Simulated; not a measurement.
# Quasiparticle gap of CsH (rocksalt (001) film, 5 layers), part 2 of 2

How far does one-shot GW move the LDA gap of CsH (rocksalt (001) film, 5 layers)?

LDA, then G0W0 on it, plane waves, PAW. Known limits of the many-body steps: finite bands, screening cutoff and k mesh; no spin-orbit coupling in G0W0; screening cutoff under 40 eV in some runs.

So far. Step 3 (Bands along the symmetry lines): Over mesh and path the gap is 1.956 eV, direct, at k = (0.500, 0.000, 0.000). The program's warnings for this run: xc potential rough in thin density.

### 4. The quasiparticle correction

G0W0 replaces the xc potential by a self-energy built once from the orbitals of the start. Levels are corrected in the window of bands that the input names, at points of the mesh.

This step: G0W0 on LDA, plane waves, PAW; PAW set soft_1.

input.yaml reads:

```yaml
crystal:
  lattice:
    - [4.5085128368, 0.0, 0.0]
    - [0.0, 4.5085128368, 0.0]
    - [0.0, 0.0, 47.4]
  atoms:
    - { symbol: Cs, position: [0.0, 0.0, 0.3723029353] }
    - { symbol: H, position: [0.5, 0.5, 0.3735165359] }
    - { symbol: Cs, position: [0.5, 0.5, 0.4362594546] }
    - { symbol: H, position: [0.0, 0.0, 0.4354435434] }
    - { symbol: Cs, position: [0.0, 0.0, 0.5] }
    - { symbol: H, position: [0.5, 0.5, 0.5] }
    - { symbol: Cs, position: [0.5, 0.5, 0.5637405454] }
    - { symbol: H, position: [0.0, 0.0, 0.5645564566] }
    - { symbol: Cs, position: [0.0, 0.0, 0.6276970647] }
    - { symbol: H, position: [0.5, 0.5, 0.6264834641] }
  periodic: [true, true, false]
kpoints:
  mp_grid: { grid: [4, 4, 1] }
hamiltonian:
  xc: lda
  pseudopotentials: { kind: paw, paw: { folder: soft_1 }, xc_functional: pbe }
scf:
  occupations: { method: fixed }
  convergence: { dr2_threshold: 1.0e-10 }
gw:
  n_empty_bands: 1146
  ecut_chi: 65.0
  qp_bands: [v3, c3]
  qp_kpoints: band_edges
  screening: { model: contour_deformation }
```

Run with:

```bash
$ dft run input.yaml --threads 2 --pin off --max-ram 92160MiB --backend cuda --events-out ev --progress --plain --runs-dir out --devices 1 --max-vram 13GiB
```

Numbers of over 12 decimals in the logs are rounded to 6 here.

Log:

```text
GPUs: using 1 of 1 available (devices: 1).
[...]
GPU FFT provider: cuFFT
GPU libraries: cuBLAS 13.8.2, cuFFT 12.4.0, cuSOLVER 12.3.4
Crystal: 10 atoms, lattice volume = 963.485 Å³
Basis set: ecut = 420 eV, 18927 PW (Γ)
Bands: 35, of which v1, the nominal top of the filled ones, is band 25 counted from 1 (24 counted from 0)
Symmetry: 16 space group operations
[...]
k-points: 6 of 16
[...]
GPU buffer pool allocated for 327680 grid points (all kernels)
[...]
SCF iter   1: F=—  HF=-27608.922305 eV  |F-HF|=—  |Δ(HF+E_count)|=         —  Δρ=2.44e-2  dr2=1.10e1  ethr=3.10e-3  ⟨swp⟩=9.3  Hψ=1207  notcnv=0  defer=45
[...]
SCF iter  10: F=-27604.672784 eV  HF=-27604.672784 eV  |F-HF|=8.73e-11  |Δ(HF+E_count)|=  6.88e-10  Δρ=9.56e-8  dr2=7.16e-11  ethr=1.00e-12  ⟨swp⟩=32.0  Hψ=2156  notcnv=0
SCF 1 converged in 10 iterations: F = -27604.672784 eV  dr2 = 7.16e-11
[...]
the band table was solved once the SCF had ended and its energy, with any forces and stress, was formed, with the checks that follow a solve (1218 applications of the Hamiltonian). They found nothing against the state; the energy, forces and stress were not computed again (output.eigenvalues in the input reference)
[...]
G₀W₀ screening: q 1/6
[... further progress lines ...]
SCF converged after 10 iterations
Free energy (F): -27604.672784 eV
[...]
Internal energy: -27604.672784 eV  (E = F + TS)
E sigma→0 (E₀):  -27604.672784 eV
Fermi energy:    -3.314847 eV
[...]
--- Band table (eV; the first three rows and the last of 6) ---
  k-point 0: bands = [... 21 lower, -4.7762, -4.6604, -4.4155, -4.3958, -0.7327 (-0.7340°), -0.7322 (-0.7336°), -0.6273 (-0.6273°), -0.2613 (-0.2613°), ... 6 higher]
  k-point 1: bands = [... 21 lower, -4.2569, -4.2551, -3.9761, -3.9163, -0.6938 (-0.6939°), -0.6289 (-0.6290°), -0.4688 (-0.4688°), -0.1983 (-0.1991°), ... 6 higher]
  k-point 2: bands = [... 21 lower, -3.8733, -3.6052, -3.4792, -3.3148, -1.3586, -1.3290, -0.8779, -0.8335, ... 6 higher]
  k-point 5: bands = [... 21 lower, -4.6176, -4.3301, -4.2163, -4.0597, -0.4300, -0.4300, -0.0104, -0.0104, ... 6 higher]
  ° read free of the cell's end (the report's vacuum.weakly_bound_levels)
--- G₀W₀: contour deformation, 6 samples at zero and on the imaginary axis and 1 off it, 16 q-points, 1146 empty bands' worth ---
  eigenvalues of the whole cell's RPA ε∞ on this k-mesh (on a slab, of 1 + 4πα/V) = 1.2249, 1.7317, 1.7317; static W/v taken at q = 0 is 0.659125
  gw.qp_kpoints: band_edges: 6 of 6 stored k-points solved, in 2 passes; an edge of the gap read off the rows below is read off those points alone
  `?` marks the rows in doubt; gw_qp.tsv's column doubts and the gw_qp event give each row's grounds
    ik  band        ε_KS         Σx   Σc(E_QP)       V_xc       Z   E_QP_lin       E_QP  E_QP is
     0    23     -4.6604   -13.0600     2.3182    -9.5208  0.7191    -5.9690    -5.8812  root
     0    24     -4.4155   -13.0175     2.1965    -9.5831  0.7210    -5.7467    -5.6533  root
     0    25     -4.3958   -12.9528     2.0972    -9.6459  0.7236    -5.6957    -5.6056  root
     0    26     -0.7327    -1.2520    -1.4017    -3.1776  0.8744    -0.2025    -0.2087  root
     0    27     -0.7322    -1.2616    -1.4009    -3.1867  0.8738    -0.2019    -0.2081  root
     0    28     -0.6273    -3.3479    -3.3665    -7.8095  0.8063     0.5080     0.4677  root
     1    23     -4.2551   -13.3825     2.1571    -9.9977  0.7309    -5.5562    -5.4828  root
     1    24     -3.9761   -13.2741     2.0346    -9.9893  0.7320    -5.3049    -5.2262  root
     1    25     -3.9163   -13.1987     1.9183   -10.0608  0.7364    -5.2080    -5.1359  root
     1    26     -0.6938    -2.8274    -2.4745    -6.2057  0.8324     0.2334     0.2101  root
     1    27     -0.6289    -2.7431    -2.2656    -5.8497  0.8350     0.2315     0.2120  root
     1    28     -0.4688    -3.8023    -3.2086    -8.0617  0.8075     0.6194     0.5821  root
     2    23     -3.6052   -14.0430     1.9280   -10.8969  0.7489    -4.8778    -4.8233  root
     2    24     -3.4792   -13.6523     1.9365   -10.4403  0.7371    -4.8312    -4.7546  root
     2    25     -3.3148   -13.8880     1.9149   -10.7146  0.7428    -4.6382    -4.5732  root
     2    26     -1.3586    -3.7002    -3.0628    -7.8047  0.8173    -0.2867    -0.3169  root
     2    27     -1.3290    -3.6914    -3.0331    -7.7496  0.8170    -0.2749    -0.3038  root
     2    28     -0.8779    -3.6236    -3.0311    -7.7144  0.8145     0.2177     0.1818  root
     3    23     -4.0853   -13.5551     1.9989   -10.3356  0.7393    -5.3730    -5.3059  root
     3    24     -3.8853   -13.4157     2.0676   -10.0788  0.7307    -5.2361    -5.1546  root
     3    25     -3.7733   -13.4954     1.9906   -10.2549  0.7357    -5.0962    -5.0230  root
     3    26     -0.4154    -2.9170    -2.6035    -6.4700  0.8296     0.5609     0.5341  root
     3    27     -0.3674    -3.1326    -2.6640    -6.7530  0.8258     0.6162     0.5891  root
     3    28     -0.1200    -2.9208    -2.5983    -6.4685  0.8266     0.8588     0.8294  root
     4    23     -3.9947   -13.6220     2.0258   -10.3669  0.7416    -5.2858    -5.2240  root
     4    24     -3.8717   -13.2238     2.0635    -9.8859  0.7267    -5.2344    -5.1461  root
     4    25     -3.7166   -13.4479     2.0069   -10.1830  0.7343    -5.0486    -4.9745  root
     4    26     -0.5736    -3.9987    -3.2175    -8.3060  0.8091     0.5553     0.5161  root
     4    27     -0.5349    -3.9314    -3.1741    -8.1787  0.8100     0.5761     0.5383  root
     4    28     -0.2575    -3.8725    -3.2770    -8.2673  0.8048     0.9057     0.8603  root
     5    23     -4.3301   -13.3864     2.1596    -9.9877  0.7332    -5.6403    -5.5692  root
     5    24     -4.2163   -12.9408     2.2226    -9.4515  0.7147    -5.5871    -5.4830  root ?
     5    25     -4.0597   -13.2096     2.1455    -9.8074  0.7245    -5.4027    -5.3163  root
     5    26     -0.4300    -3.5820    -3.3666    -8.0703  0.8058     0.7347     0.6917  root
     5    27     -0.4300    -3.5820    -3.3666    -8.0703  0.8058     0.7347     0.6917  root
     5    28     -0.0104    -3.7703    -3.3077    -8.2309  0.8018     1.1960     1.1425  root
```

The job ended after 69 s (1 × NVIDIA H100 80GB HBM3 (shared by 6 runs) with 2 threads of AMD EPYC 7R13 (Zen 3), shared host; peak memory 5.6 GiB; 1.9 min of CPU time).

Numbers from this step:

- bands summed: 1171
- plane waves in the screening matrix: 1103
- q-points in the mesh: 16
- G0W0 gap over the corrected points: 4.256 eV
- k of the valence top: 0, -0.5, 0
- k of the conduction bottom: 0, -0.5, 0
- starting gap on the mesh: 1.956 eV
- Z at the valence top: 0.7428
- Z at the conduction bottom: 0.8173
- least direct G0W0 gap over the corrected points: 4.256 eV

Over all 6 irreducible mesh points the G0W0 gap is 4.256 eV, direct, at k = (0.000, -0.500, 0.000). The LDA gap of this run on the mesh is 1.956 eV. The two states that bound the G0W0 gap lie that far apart at the start, so the correction of the gap is 4.256 − 1.956 = +2.300 eV. The program marks 1 of the 36 corrected levels as in doubt (energies apart), neither edge state among them.

Labels follow the order of the start: v1 is the top filled band, c1 the lowest empty one; levels that stay degenerate share a row, the window can cut a multiplet, doubted levels are not marked in this list, bands outside the window were not corrected, and the list may be a part of the corrected levels. Levels before and after the correction, in eV, zero at the valence-band top of each column:

```csv
,conduction bottom,valence top
Kohn-Sham,1.96,0.00
G0W0,4.26,0.00
```

```csv
,level,occupation,energy (eV)
Kohn-Sham,(0 -0.5 0) v3,2,-0.290
Kohn-Sham,(0 -0.5 0) v2,2,-0.164
Kohn-Sham,(0 -0.5 0) v1,2,0.000
Kohn-Sham,(0 -0.5 0) c1,0,1.956
Kohn-Sham,(0 -0.5 0) c2,0,1.986
Kohn-Sham,(0 -0.5 0) c3,0,2.437
G0W0,(0 -0.5 0) v3,2,-0.250
G0W0,(0 -0.5 0) v2,2,-0.181
G0W0,(0 -0.5 0) v1,2,0.000
G0W0,(0 -0.5 0) c1,0,4.256
G0W0,(0 -0.5 0) c2,0,4.269
G0W0,(0 -0.5 0) c3,0,4.755
```

The parts of the quasiparticle energy for the two states that bound the G0W0 gap, in eV on the run's own scale (QP = start + Σx + Σc − Vxc, with Σc at the quasiparticle energy):

```csv
edge,k,band,start,Σx,Σc,Vxc,Z,QP
valence top,"(0.000, -0.500, 0.000)",25,−3.315,−13.888,1.915,−10.715,0.743,−4.573
conduction bottom,"(0.000, -0.500, 0.000)",26,−1.359,−3.700,−3.063,−7.805,0.817,−0.317
```

### 5. Spin-orbit coupling

This run has two-component orbitals with spin-orbit coupling.

This step: DFT, LDA with spin-orbit coupling, plane waves, PAW; PAW set soft_1.

Edit input.yaml of step 4 so:

```diff
@@ -19,13 +19,17 @@
   mp_grid: { grid: [4, 4, 1] }
+  band_path:
+    path: [[0.0, 0.0, 0.0], [0.5, 0.0, 0.0], [0.5, 0.5, 0.0], [0.0, 0.5, 0.0]]
+    npoints: 1
 hamiltonian:
   xc: lda
-  pseudopotentials: { kind: paw, paw: { folder: soft_1 }, xc_functional: pbe }
+  pseudopotentials: { kind: paw_fr, paw: { folder: soft_1 }, xc_functional: pbe }
 scf:
   occupations: { method: fixed }
-  convergence: { dr2_threshold: 1.0e-10 }
-gw:
-  n_empty_bands: 1146
-  ecut_chi: 65.0
-  qp_bands: [v3, c3]
-  qp_kpoints: band_edges
-  screening: { model: contour_deformation }
+  n_extra_bands: 14
+magnetization:
+  noncollinear: true
+  spin_orbit: true
+output:
+  eigenvalues: true
+  forces: true
+  stress: true
```

Log:

```text
[...]
GPUs: using 1 of 1 available (devices: 1).
[...]
non-collinear run that drives no moment, with spin-orbit: no starting moment large enough to seed its density (crystal.atoms[].spin), no starting occupations that ask for one, no magnetisation constraint and no magnetic field, so the semilocal B_xc is pinned to zero
[...]
GPU FFT provider: cuFFT
GPU libraries: cuBLAS 13.8.2, cuFFT 12.4.0, cuSOLVER 12.3.4
Crystal: 10 atoms, lattice volume = 963.485 Å³
Basis set: ecut = 420 eV, 18927 PW (Γ)
Bands: 64, of which v1, the nominal top of the filled ones, is band 50 counted from 1 (49 counted from 0)
Symmetry: 16 space group operations + 16 with time reversal
[...]
k-points: 6 of 16
Projection manifold: j_resolved (fully-relativistic pseudo-atomic orbitals)
[...]
GPU buffer pool allocated for 327680 grid points (all kernels)
[...]
SCF iter   1: F=—  HF=-27629.465611 eV  |F-HF|=—  |Δ(HF+E_count)|=         —  Δρ=2.45e-2  dr2=1.11e1  dr2_m=0.00e0 (ungated)  ethr=3.10e-3  |M|=0.00e0 ∫|m|=0.00e0 μB  |m|>n=0.0e0 m-floor=0.0e0 τ_xc=0.0e0  β_m=0.30  ⟨swp⟩=9.8  Hψ=1068  notcnv=0  defer=58
[...]
spin=Noncollinear: Resta preconditioning applied to the charge; magnetization (m_x, m_y, m_z) channels mix plain (no charge-response kernel on spin).
[...]
site 9: m = (+0.0000, +0.0000, +0.0000) μB, |m| = 0.0000 μB  (R = 1.23 Å)
Free energy (F): -27625.191550 eV
[...]
Internal energy: -27625.191550 eV  (E = F + TS)
E sigma→0 (E₀):  -27625.191550 eV
Fermi energy:    -3.315654 eV
[...]
--- Forces (eV/Å), atoms counted from 1 ---
  atom   1  Cs     0.00000000     0.00000000    -0.00113972
  atom   2  H      0.00000000     0.00000000    -0.00101503
  atom   3  Cs     0.00000000     0.00000000    -0.00142506
  atom   4  H      0.00000000     0.00000000    -0.00077358
  atom   5  Cs     0.00000000     0.00000000     0.00000000
  atom   6  H      0.00000000    -0.00000000     0.00000000
  atom   7  Cs     0.00000000     0.00000000     0.00142506
  atom   8  H      0.00000000     0.00000000     0.00077358
  atom   9  Cs     0.00000000     0.00000000     0.00113972
  atom  10  H      0.00000000     0.00000000     0.00101503
  max |Σ_I F_I| component: 4.34e-19 eV/Å
--- 2D stress c σ (N/m, compression-positive) ---
       -2.236770       0.000000       0.000000
        0.000000      -2.236770       0.000000
        0.000000       0.000000       0.000000
  P = ½ c Tr σ = -2.2368 N/m
--- Band table (eV; the first three rows and the last of 6) ---
  k-point 0: bands = [... 46 lower, -4.4168, -4.4168, -4.3959, -4.3959, -0.7356 (-0.7369°), -0.7356 (-0.7369°), -0.7350 (-0.7363°), -0.7350 (-0.7363°), ... 10 higher]
  k-point 1: bands = [... 46 lower, -3.9775, -3.9775, -3.9164, -3.9164, -0.6971 (-0.6972°), -0.6971 (-0.6972°), -0.6296 (-0.6298°), -0.6296 (-0.6298°), ... 10 higher]
  k-point 2: bands = [... 46 lower, -3.4807, -3.4807, -3.3157, -3.3157, -1.3589, -1.3589, -1.3294, -1.3294, ... 10 higher]
  k-point 5: bands = [... 46 lower, -4.2191, -4.2191, -4.0627, -4.0627, -0.4356, -0.4356, -0.4281, -0.4281, ... 10 higher]
  ° read free of the cell's end (the report's vacuum.weakly_bound_levels)
[key lines of the parts left out:]
SCF converged after 9 iterations
Magnetization: |M| = 0.0000 μB,  M = (+0.0000, +0.0000, +0.0000) μB
```

The job ended after 9.5 s (1 × NVIDIA H100 80GB HBM3 (shared by 6 runs) with 2 threads; peak memory 1.2 GiB; 12 s of CPU time).

This step gave:

```yaml
gap: 1.957 eV
valence_top_at: X
conduction_bottom_at: X
least_direct_gap: 1.957 eV
cell_height: 47.40 Å
thickness_between_outer_atoms: 12.11 Å
ionisation_potential_top_face: 3.315 eV
electron_affinity_top_face: 1.359 eV
```

Over mesh and listed points the gap is 1.957 eV, direct, at k = (0.500, 0.000, 0.000). LDA+SOC against LDA: 1.957 − 1.956 = +0.001 eV, with the same mesh, set of files (read in its fully relativistic form for the spin-orbit run) and cutoff, and both edges at the same k points. The spin-orbit run sees mesh and listed points alone, so its gap is an upper bound: the coupling can move an edge off these points, and the change over the zone, its sign included where it is small, is not known.

### 6. The runs together

Each gap is the least one over the points named; times are wall times on shared hosts, not benchmarks. A G0W0 time includes the run's own self-consistent start. Runs with listed points see these and the mesh alone, so an edge that moves elsewhere is missed. Rows marked * are further runs, not shown as steps, whose inputs differ from the G0W0 step on the same start in the columns given; solver thresholds can differ too. Symmetry makes (0.500, 0.000, 0.000) and (0.000, -0.500, 0.000) one point.

```csv
level,mesh,"files, cutoff","bands summed, screening",points,gap (eV),valence top,conduction bottom,least direct gap (eV),time
LDA,4×4×1,"soft_1 PAW, 420 eV",-,mesh and path,1.956,"(0.500, 0.000, 0.000)","(0.500, 0.000, 0.000)",1.956,11 s
LDA+SOC,4×4×1,"soft_1 PAW, 420 eV",-,mesh and listed points,1.957,"(0.500, 0.000, 0.000)","(0.500, 0.000, 0.000)",1.957,9.5 s
G0W0@LDA*,4×4×1,"soft_1 PAW, 420 eV","497, 36 eV",all 6 irreducible mesh points,4.134,"(0.000, -0.500, 0.000)","(0.000, -0.500, 0.000)",4.134,37 s
G0W0@LDA,4×4×1,"soft_1 PAW, 420 eV","1171, 65 eV",all 6 irreducible mesh points,4.256,"(0.000, -0.500, 0.000)","(0.000, -0.500, 0.000)",4.256,69 s
```

### 7. Outcome

| Property | Result |
| --- | --- |
| LDA gap over mesh and path | 1.956 eV, direct, at k = (0.500, 0.000, 0.000) |
| G0W0@LDA gap over all 6 irreducible mesh points | 4.256 eV, direct, at k = (0.000, -0.500, 0.000) |
| LDA+SOC gap over mesh and listed points | 1.957 eV |
| GW settings | 4×4×1 mesh, 1146 empty bands, screening to 65 eV, PAW set soft_1 files |
| known limits | finite bands, screening cutoff and k mesh; no spin-orbit coupling in G0W0; screening cutoff under 40 eV in some runs |

What this shows: Over all 6 irreducible mesh points the G0W0 gap is 4.256 eV, direct, at k = (0.000, -0.500, 0.000). The LDA gap of this run on the mesh is 1.956 eV. The two states that bound the G0W0 gap lie that far apart at the start, so the correction of the gap is 4.256 − 1.956 = +2.300 eV. The valence state moves by −4.573 − (−3.315) = −1.258 eV and the conduction state by −0.317 − (−1.359) = +1.042 eV, on the run's own scale; with 497 bands the edge states move by −1.058 and +1.120 eV, so the split between the edges depends on the bands and cutoff. Both edges that LDA shows over mesh and path lie at k points where levels were corrected. Levels at other points were not corrected, so a lower G0W0 gap elsewhere in the zone is not ruled out. From 497 bands and 36 eV to 1171 bands and 65 eV the gap moves by 4.256 − 4.134 = +0.122 eV; bands and screening cutoff rise together, so their parts are not told apart. Two runs can't test a law of convergence, so the limit is not known. LDA+SOC against LDA: 1.957 − 1.956 = +0.001 eV, with the same mesh, set of files (read in its fully relativistic form for the spin-orbit run) and cutoff, and both edges at the same k points. The spin-orbit run sees mesh and listed points alone, so its gap is an upper bound: the coupling can move an edge off these points, and the change over the zone, its sign included where it is small, is not known. What spin-orbit coupling does to the G0W0 levels was not computed, so no sum with the G0W0 gap is formed. For the G0W0 step: the program marks 1 of the 36 corrected levels as in doubt (energies apart), neither edge state among them. The G0W0 runs are scalar-relativistic. No pair of G0W0 runs that differ in the mesh alone is shown (4×4×1 is a supercell whose nearest images lie 18 Å apart), so the error from the mesh is not known here. G0W0 is shown with one set of atomic data (soft_1 PAW), so the error from the files is not known here. A screening cutoff under 40 eV is crude: G0W0@LDA with 497 bands at 36 eV.

[Paths, hosts, dates, memory and timing lines, banners, echoed tables and standing remarks are left out of the program output.]

[Logs are printed without paths, hosts, clocks, repeated set-up lines and the standing remarks that a program may print on its own settings, such as how far it seeks lower states.]

[Runs of the session that timed out or met a known fault of the program may be left out.]

[Cells called generated may have been cut or substituted from an entry of the Crystallography Open Database or the Materials Project.]

[Hosts, paths, dates, database ids (printed as entryN), source tags and the programs' standing remarks are cut or masked in the printed files.]
